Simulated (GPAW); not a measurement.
## 1T-ZnBrI monolayer: dipole along the normal against field, fitted and tested on a withheld row

System: 1T-ZnBrI monolayer, 1 I, 1 Zn and 1 Br in the cell. Cell as run: a = 3.965, b = 3.965, c = 21.095 Å, angles 90.0, 90.0, 120.0°, 3 atoms. From the study “1T-ZnBrI monolayer in an electric field”.

Method: GPAW, PAW setups; layer in a repeated cell with vacuum, relaxation of atoms and in-plane cell; induced dipole against applied field (GPAW 26.7.0). Settings shared by all rows: cutoff 400 eV. The levels nearest the Fermi level on the mesh lie 2.26 eV apart, so the slab is gapped there: the smearing puts the Fermi level inside the gap, and from either face the ionisation energy is the work function plus 1.2 eV. Both are Kohn-Sham levels on the mesh, and semilocal gaps are too small, so the affinity tends to come out too large and the ionisation energy too small. The relaxation of atoms and cell ran in a fully periodic cell without the dipole layer, so the atoms of this polar layer felt a small spurious field. The layer's cell and atoms come from the relaxation; spin-orbit coupling and temperature are left out.

Computed values, one withheld:

```tsv
field (V/Å)	dipole along the normal (e·Å)
-0.2	-0.1029
-0.1	-0.0657
-0.05	?
0	-0.0283
0.05	-0.0099
0.1	0.0087
0.2	0.0460
0.3	0.0833
```

Q: Fit the rows given and predict the dipole along the normal at field = -0.05 V/Å.

**Law.** In a weak field the induced dipole is proportional to the field, so the points should lie on a straight line whose intercept is the permanent dipole. In symbols, p = c0 + c1 F, with dipole along the normal in e·Å.

**Fit.** Least squares on 7 rows: the means are 0.05 for F and -0.00982857 for the value; the sums about the means are Sxx = 0.175 and Sxy = 0.065155. So c1 = Sxy/Sxx = 0.372314 and c0 = -0.00982857 − c1 × 0.05 = -0.028444.

```tsv
field (V/Å)	computed	fit	computed − fit
-0.2	-0.1029	-0.10291	0.00001
-0.1	-0.0657	-0.06568	-0.00002
0	-0.0283	-0.02844	0.00014
0.05	-0.0099	-0.00983	-0.00007
0.1	0.0087	0.00879	-0.00009
0.2	0.0460	0.04602	-0.00002
0.3	0.0833	0.08325	0.00005
```

The slope, 0.372 e Å²/V, is the response of the cell; times 14.40 eV Å it is a polarisability volume α of 5.36 Å³. Over the cell's area of 13.61 Å², 4πα/A = 4.95 Å, which in a slab model is d (1 − 1/ε).

**Prediction.** At field = -0.05 V/Å the law predicts -0.04706 e·Å. The computed value is -0.0471 e·Å, within one unit of its last digit of the prediction. The row lies between fitted rows, so this is an interpolation. The miss is of the size of the rounding of the printed values.

Wall times in the study that this comes from, which may hold more runs than are used here (GPAW, whole script, PBE, ZnIBr, 3 atoms, k-mesh 9×9, cutoff 400 eV): 8 runs, 23 to 64 s each, on 1 thread of Arm Neoverse V1, shared host.

[Logs are printed without paths, hosts, clocks, repeated set-up lines and the standing remarks that a program may print on its own settings, such as how far it seeks lower states.]

[Hosts, paths, dates, database ids (printed as entryN), source tags and the programs' standing remarks are cut or masked in the printed files.]
